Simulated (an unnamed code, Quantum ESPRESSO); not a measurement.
# 2H-WSeTe, 1 layer: the dipole at a withheld member of a series

Method. Quantum ESPRESSO 7.5, PBE, PseudoDojo fully relativistic norm-conserving. Cell and atoms are relaxed without a field with a D3(BJ) correction and then held. Sawtooth field with dipole correction, 17 Å of vacuum in the starting cell, Fermi-Dirac smearing of 0.002 Ry; bands along a path at each field. Spin-orbit coupling with fully relativistic files. The series steps the field along the normal.

| field along the normal | dipole (e Å) |
| --- | --- |
| 0 V/Å | −0.0393 |
| 0.1 V/Å | −0.0062 |
| 0.2 V/Å | 0.0269 |
| 0.3 V/Å | 0.0601 |

To predict: What is the dipole at 0.4 V/Å?

By hand: The rows at 0.2 V/Å and 0.3 V/Å give a slope of (0.0601 − (0.0269))/(0.3 − (0.2)) = 0.332, so a straight line gives 0.0933 e Å. A parabola through these and the row at 0.1 V/Å gives 0.0934 e Å.

**The withheld run.** 0.0933 e Å. The line misses by 0.0000 and the parabola by +0.0001 e Å. Both misses are under 5 % of the step from the nearer row.

Caveats: Ions are held; semilocal gaps are too small; in strong fields empty levels can belong to the vacuum; one stacking. Members without a usable value, or on the other side of zero field or charge, are not listed.

Wall times in the study that this comes from, which may hold more runs than are used here (TeWSe, 3 atoms), all on 4 MPI ranks of Arm Neoverse V1, shared host:

| program | run | level | k-mesh | cutoff | runs | wall time |
| --- | --- | --- | --- | --- | --- | --- |
| Quantum ESPRESSO's pw.x | SCF | PBE, spin-orbit | 6×6×1 | 78 Ry | 7 | 3.9 to 5 min each |
| Quantum ESPRESSO's pp.x | post-processing | PBE | – | – | 7 | 1 to 1.1 s each |
| Quantum ESPRESSO's pw.x | bands at fixed density | PBE, spin-orbit | – | 78 Ry | 7 | 3.7 to 4.3 min each |

Each time is that of one step. Some steps read the files of earlier runs, which need not all be listed here.
